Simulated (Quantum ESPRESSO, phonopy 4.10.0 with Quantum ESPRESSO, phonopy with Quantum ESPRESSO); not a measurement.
# C, 4 layers: zone-centre modes from displaced atoms, part 2 of 2

Is this structure of C, 4 layers stable at the zone centre?

Quantum ESPRESSO 7.5; DFT LDA, plane waves, GBRV ultrasoft pseudopotentials (first level; the others are named where they enter).

So far. Step 4 (Force constants by phonopy, Quantum ESPRESSO LDA (own …): The lowest optical mode at Γ lies at 12 cm⁻¹. The 9 lowest optical modes, in which whole layers slide or breathe, lie at 12, 26, 35, 44, 82 and 103 cm⁻¹.

## (7) Force constants by phonopy, Quantum ESPRESSO PBEsol (own cell)

Level of this step: DFT PBEsol, plane waves, GBRV ultrasoft pseudopotentials (phonopy 4.10.0 with Quantum ESPRESSO).

Contents of phonons.py:

```python
import numpy as np
import phonopy

ph = phonopy.load('phonopy_disp.yaml', produce_fc=False, is_nac=False)
f = np.load('forces.npy')
ph.forces = f - f.mean(axis=1, keepdims=True)
ph.produce_force_constants()
ph.symmetrize_force_constants()
ph.run_qpoints([[0, 0, 0]])
print('THz', np.round(ph.qpoints.frequencies[0], 3))
ph.set_irreps([0, 0, 0], degeneracy_tolerance=0.05)
ph.show_irreps()
```

On the command line:

```
$ python phonons.py
```

What it wrote:

```text
THz [-0.    -0.    -0.     0.205  0.205  0.487  0.487  0.601  0.649  0.649
  1.133  1.422 26.217 26.244 26.295 26.296 46.668 46.668 46.668 46.668
 46.916 46.916 46.929 46.929]

-------------------------------
  Irreducible representations
-------------------------------
q-point: [0. 0. 0.]
Point group: -3m
Point group at q-point: -3m

Original rotation matrices:

     1         2         3         4         5         6
 --------  --------  --------  --------  --------  --------
  1  0  0  -1  0  0   0 -1  0   0  1  0  -1  1  0   1 -1  0
  0  1  0   0 -1  0   1 -1  0  -1  1  0  -1  0  0   1  0  0
  0  0  1   0  0 -1   0  0  1   0  0 -1   0  0  1   0  0 -1

     7         8         9        10        11        12
 --------  --------  --------  --------  --------  --------
  0  1  0   0 -1  0   1 -1  0  -1  1  0  -1  0  0   1  0  0
  1  0  0  -1  0  0   0 -1  0   0  1  0  -1  1  0   1 -1  0
  0  0 -1   0  0  1   0  0 -1   0  0  1   0  0 -1   0  0  1

Transformation matrix:

 1.000  0.000  0.000
 0.000  1.000  0.000
 0.000  0.000  1.000

Rotation matrices after transformation matrix:

     E         i        C3        S6        C3        S6
 --------  --------  --------  --------  --------  --------
  1  0  0  -1  0  0   0 -1  0   0  1  0  -1  1  0   1 -1  0
  0  1  0   0 -1  0   1 -1  0  -1  1  0  -1  0  0   1  0  0
  0  0  1   0  0 -1   0  0  1   0  0 -1   0  0  1   0  0 -1

    C2'       sgd       C2'       sgd       C2'       sgd
 --------  --------  --------  --------  --------  --------
  0  1  0   0 -1  0   1 -1  0  -1  1  0  -1  0  0   1  0  0
  1  0  0  -1  0  0   0 -1  0   0  1  0  -1  1  0   1 -1  0
  0  0 -1   0  0  1   0  0 -1   0  0  1   0  0 -1   0  0  1

Character table:

  1 (  -0.000): Not found. Try adjusting tolerance value in IRREPS.
    ( 3,   0.0) ( 3, 180.0) ( 0,   0.0) ( 0,   0.0) ( 0,   0.0) ( 0,   0.0)
    ( 1, 180.0) ( 1,   0.0) ( 1, 180.0) ( 1,   0.0) ( 1, 180.0) ( 1,   0.0)

  4 (   0.205): Eg
    ( 2,   0.0) ( 2,   0.0) ( 1, 180.0) ( 1, 180.0) ( 1, 180.0) ( 1, 180.0)
    ( 0,   0.0) ( 0,   0.0) ( 0,   0.0) ( 0,   0.0) ( 0,   0.0) ( 0,   0.0)

  6 (   0.487): Eu
    ( 2,   0.0) ( 2, 180.0) ( 1, 180.0) ( 1,   0.0) ( 1, 180.0) ( 1,   0.0)
    ( 0,   0.0) ( 0,   0.0) ( 0,   0.0) ( 0,   0.0) ( 0,   0.0) ( 0,   0.0)

  8 (   0.601): Not found. Try adjusting tolerance value in IRREPS.
    ( 3,   0.0) ( 3,   0.0) ( 0,   0.0) ( 0,   0.0) ( 0,   0.0) ( 0,   0.0)
    ( 1,   0.0) ( 1,   0.0) ( 1,   0.0) ( 1,   0.0) ( 1,   0.0) ( 1,   0.0)

 11 (   1.133): A2u
    ( 1,   0.0) ( 1, 180.0) ( 1,   0.0) ( 1, 180.0) ( 1,   0.0) ( 1, 180.0)
    ( 1, 180.0) ( 1,   0.0) ( 1, 180.0) ( 1,   0.0) ( 1, 180.0) ( 1,   0.0)

 12 (   1.422): A1g
    ( 1,   0.0) ( 1,   0.0) ( 1,   0.0) ( 1,   0.0) ( 1,   0.0) ( 1,   0.0)
    ( 1,   0.0) ( 1,   0.0) ( 1,   0.0) ( 1,   0.0) ( 1,   0.0) ( 1,   0.0)

 13 (  26.217): Not found. Try adjusting tolerance value in IRREPS.
    ( 2,   0.0) ( 0,   0.0) ( 2,   0.0) ( 0,   0.0) ( 2,   0.0) ( 0,   0.0)
    ( 0,   0.0) ( 2,   0.0) ( 0,   0.0) ( 2,   0.0) ( 0,   0.0) ( 2,   0.0)

 15 (  26.295): Not found. Try adjusting tolerance value in IRREPS.
    ( 2,   0.0) ( 0,   0.0) ( 2,   0.0) ( 0,   0.0) ( 2,   0.0) ( 0,   0.0)
    ( 0,   0.0) ( 2,   0.0) ( 0,   0.0) ( 2,   0.0) ( 0,   0.0) ( 2,   0.0)

 17 (  46.668): Not found. Try adjusting tolerance value in IRREPS.
    ( 4,   0.0) ( 0,   0.0) ( 2, 180.0) ( 0,   0.0) ( 2, 180.0) ( 0,   0.0)
    ( 0,   0.0) ( 0,   0.0) ( 0,   0.0) ( 0,   0.0) ( 0,   0.0) ( 0,   0.0)

 21 (  46.916): Not found. Try adjusting tolerance value in IRREPS.
    ( 4,   0.0) ( 0,   0.0) ( 2, 180.0) ( 0,   0.0) ( 2, 180.0) ( 0,   0.0)
    ( 0,   0.0) ( 0,   0.0) ( 0,   0.0) ( 0,   0.0) ( 0,   0.0) ( 0,   0.0)
```

Numbers from this step:

```
highest optical zone-centre mode (no LO-TO term) : 1565 cm⁻¹
lowest optical zone-centre mode                  : 6.83 cm⁻¹
```

No LO-TO term; unit eigenvectors of the mass-weighted matrix. Modes at Γ:

```csv
mode,frequency (cm⁻¹)
1,0.0
2,0.0
3,0.0
4,6.8
5,6.8
6,16.3
7,16.3
8,20.0
9,21.7
10,21.7
11,37.8
12,47.4
13,874.5
14,875.4
15,877.1
16,877.1
17,1556.7
18,1556.7
19,1556.7
20,1556.7
21,1564.9
22,1564.9
23,1565.4
24,1565.4
```

The highest optical mode goes from 1587 cm⁻¹ in the first level to 1565 cm⁻¹, in a cell 1.2 % larger, which alone would push it that way. The 9 lowest optical modes, in which whole layers slide or breathe, lie at 7, 16, 20, 22, 38 and 47 cm⁻¹.

## (8) Side by side: Quantum ESPRESSO LDA GBRV ultrasoft 45 (own cell) and Quantum ESPRESSO PBEsol GBRV ultrasoft 45 (own cell)

Modes are matched by rank at each shared wavevector, so modes of unlike symmetry can be paired where their order differs.

Worked out from the results:

- root-mean-square difference: 21.86 cm⁻¹
- largest difference: 55.89 cm⁻¹

The 12 of 21 modes that differ most. Frequencies side by side:

```csv
q (reciprocal lattice),mode,Quantum ESPRESSO LDA GBRV ultrasoft 45 (own cell) (cm⁻¹),Quantum ESPRESSO PBEsol GBRV ultrasoft 45 (own cell) (cm⁻¹)
0 0 0,10,44.16,21.66
0 0 0,11,82.28,37.8
0 0 0,12,103.3,47.44
0 0 0,15,894.8,877.1
0 0 0,16,894.9,877.1
0 0 0,17,1572,1557
0 0 0,19,1572,1557
0 0 0,20,1572,1557
0 0 0,21,1586,1565
0 0 0,22,1586,1565
0 0 0,23,1587,1565
0 0 0,24,1587,1565
```

The largest difference on the solved modes is 55.9 cm⁻¹, 3.5 % of the first level's highest frequency, between 103 and 47 cm⁻¹ as paired by rank.

## (9) All levels side by side

Results and cost are set side by side.

Optical modes at the zone centre, no LO-TO term; the CPU times of displaced-cell rows hold their relaxation where they had one. Levels:

```csv
level,volume (Å³/atom),highest (cm⁻¹),median (cm⁻¹),lowest optical (cm⁻¹),imaginary modes,CPU time (s)
Quantum ESPRESSO LDA GBRV ultrasoft 45 (own cell),16.2,1588,890.2,12.3,0,2766
Quantum ESPRESSO PBEsol GBRV ultrasoft 45 (own cell),16.4,1565,875.4,6.8,0,4112
```

The highest mode spans 1565.4 to 1587.5 cm⁻¹ over the rows.

## (10) Results

```
space group after relaxation                                                          : P-3m1
highest and lowest optical mode, Quantum ESPRESSO LDA GBRV ultrasoft 45 (own cell)    : 1588 and 12 cm⁻¹
highest and lowest optical mode, Quantum ESPRESSO PBEsol GBRV ultrasoft 45 (own cell) : 1565 and 7 cm⁻¹
highest optical zone-centre mode (no LO-TO term) (first level)                        : 1587 cm⁻¹
```

With Quantum ESPRESSO LDA the optical modes of C at the zone centre run from 12 to 1587 cm⁻¹, so it is stable at Γ. Each in its own relaxed cell, Quantum ESPRESSO PBEsol GBRV ultrasoft 45 misses Quantum ESPRESSO LDA GBRV ultrasoft 45 by 1.4 % of its highest frequency (root mean square). The rigid-layer modes lie at 12, 26, 35, 44, 82 and 103 cm⁻¹ with LDA; 7, 16, 20, 22, 38 and 47 cm⁻¹ with PBEsol. The shear modes among them rest on in-plane shifts of a few thousandths of an Å and are less sure than the breathing modes. The levels ran on unlike k meshes (12×12×1 and 15×15×1), which enters the differences in a metal. Where modes are paired by rank, a crossing of modes can hide larger changes than these shares show. No row of the table has an imaginary mode at the zone centre; other wavevectors were not solved. These are harmonic frequencies at zero temperature: anharmonic shifts and linewidths and thermal expansion are left out. The sheet is repeated along c with vacuum between and no cut of the Coulomb interaction. In a metal the frequencies hang on the k mesh and the smearing, most of all near Kohn anomalies. The slab follows the bulk's usual stacking. Volumes include the vacuum, so their changes are changes of area. Without a dispersion term the binding between layers is left to the functional's own error: LDA binds by chance, gradient-corrected functionals hardly bind.

Measured cost of this study's runs, whether or not they are used above (Quantum ESPRESSO, C, 8 atoms), all on 8 threads of Arm Neoverse V2, shared host:

| run | level | k-mesh | supercell | wall time |
| --- | --- | --- | --- | --- |
| relax cell and atoms | LDA | 12×12×1 | – | 3.8 min |
| forces on displaced supercells | LDA | 12×12×1 | 1×1×1 | 2.1 min |
| forces on displaced supercells | PBEsol | 15×15×1 | 1×1×1 | 3.1 min |

[Host names and launcher messages were left out of these logs when they were recorded.]

[Logs are printed without paths, hosts, clocks, repeated set-up lines and the standing remarks that a program may print on its own settings, such as how far it seeks lower states.]

[Hosts, paths, dates, database ids (printed as entryN), source tags and the programs' standing remarks are cut or masked in the printed files.]
